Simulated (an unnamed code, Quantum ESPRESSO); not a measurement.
**Nb (001), bcc: biaxial strain and the free axis**

A thin film takes the in-plane lattice of its substrate and is free along the normal. How do the free axis and the stress follow the misfit? The strained cell has c along the film normal; unstrained it is a = 3.2726 Å, b = 3.2726 Å, c = 3.2726 Å, α = 90.00°, β = 90.00°, γ = 90.00°, with 2 atoms.

Calculated with the unnamed code, PBEsol, PAW files of the set soft_1, cutoff 600 eV, Fermi–Dirac smearing 0.05 eV, k-mesh 13×13×13, no spin polarisation, no spin-orbit coupling.

Relaxed positions at 0 %:

```csv
atom,x,y,z
Nb,0.0000,0.0000,0.0000
Nb,0.5000,0.5000,0.5000
```

```
ε∥ (%)   a (Å)   c (Å)  ε⊥ (%)  σ (GPa, tension positive)
    −3  3.1744  3.3745   3.114                      −8.90
    −1  3.2399  3.3060   1.020                      −2.64
     0  3.2726  3.2712  −0.042                       0.06
     1  3.3053  3.2360  −1.118                       2.49
     2  3.3380  3.1979  −2.282                       4.49
     3  3.3708  3.1588  −3.476                       6.10
```

**Question.** A film of this kind shows the reflection with d = c/2 at 2θ = 54.936° (Cu Kα1, λ = 1.5406 Å). What are its in-plane strain and stress?

Least squares with y = y0 + y1 ε + y2 ε² (ε in %) gives ε⊥ = −0.035 + (−1.0947) ε + (−0.0160) ε² and σ = 0.09 + (2.510) ε + (−0.164) ε² GPa. The linear terms put the ratio of free to applied strain at −1.095 and the biaxial modulus at 251 GPa.

Bragg's law gives c = 2λ/(2 sin θ) = 3.3400 Å, so ε⊥ = 2.061 %. Solving the quadratic for the root near zero gives ε∥ = −1.97 % and σ = −5.50 GPa. The run was made at −2 % and its stress is −5.61 GPa.

For a cubic crystal strained in (001), ε⊥/ε∥ = −R with R = 2C12/C11, the modulus is C11 + C12 − 2C12²/C11 = C11(1 + R/2 − R²/2), so C11 = 265 GPa and C12 = 145 GPa.

The negative ε² term means that the crystal stiffens in compression and softens in tension.

The same fit over all rows at other levels or in other programs gives the strain ratio = −1.086 with PBEsol (Quantum ESPRESSO, GBRV).

Wall times in the study that this comes from, which may hold more runs than are used here (cell relaxation, PBEsol, Nb), on shared hosts:

| program | atoms | k-mesh | cutoff | hardware | runs | wall time |
| --- | --- | --- | --- | --- | --- | --- |
| unnamed code | 1 | 18×18×18 | 600 eV | 4 threads of Intel Xeon Platinum 8488C (Sapphire Rapids) | 1 | 2.8 s |
| unnamed code | 2 | 13×13×13 | 600 eV | 4 threads of Intel Xeon Platinum 8488C (Sapphire Rapids) | 7 | 6 to 9.2 s each |

[Logs are printed without paths, hosts, clocks, repeated set-up lines and the standing remarks that a program may print on its own settings, such as how far it seeks lower states.]

[This study's Quantum ESPRESSO runs used version 7.5.]
